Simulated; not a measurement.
# Calculated records

```json
{"subject": "The germanene bilayer (AB) between two gates", "lattice_ang": [[4.0075, 0.0, 0.0], [-2.0038, 3.4706, -0.0], [0.0, 0.0, 38.6844]], "atoms": [["Ge", 0.6667, 0.3333, 0.4446], ["Ge", 0.3333, 0.6667, 0.4637], ["Ge", 1.0, 1.0, 0.5363], ["Ge", 0.6667, 0.3333, 0.5554]], "method": "plane-wave DFT, PBE-D3(BJ), built-in PAW (and 1 further level or step)", "program": "unnamed code", "settings_of_one_run": "cutoff 420 eV, 42×42×1 k-mesh, Fermi-Dirac occupations, smearing width 0.05 eV, 2 layers, stack germanene bilayer (AB), gates two, opposite, displacement field 0, distance from the layer to a gate 6 Å", "cost": "8 runs, 14 min in all on 4 threads of Arm Neoverse V1, shared host (the runs of this entry)", "notes": "Spin-orbit coupling is left out.", "results": {"gap_with_uncharged_gates": "none", "electrostatic_distance_between_the_gates": "9.38 Å", "geometric_distance_between_the_gates": "16.3 Å", "gap_at_4p34_v_nm": "none"}}
```

[Logs are printed without paths, hosts, clocks, repeated set-up lines and the standing remarks that a program may print on its own settings, such as how far it seeks lower states.]

[Hosts, paths, dates, database ids (printed as entryN), source tags and the programs' standing remarks are cut or masked in the printed files.]

[Maps of the electrostatic potential energy from the program leave out the sawtooth potential of an applied field or a dipole correction, so their vacuum need not be flat; planar profiles and work functions include it.]
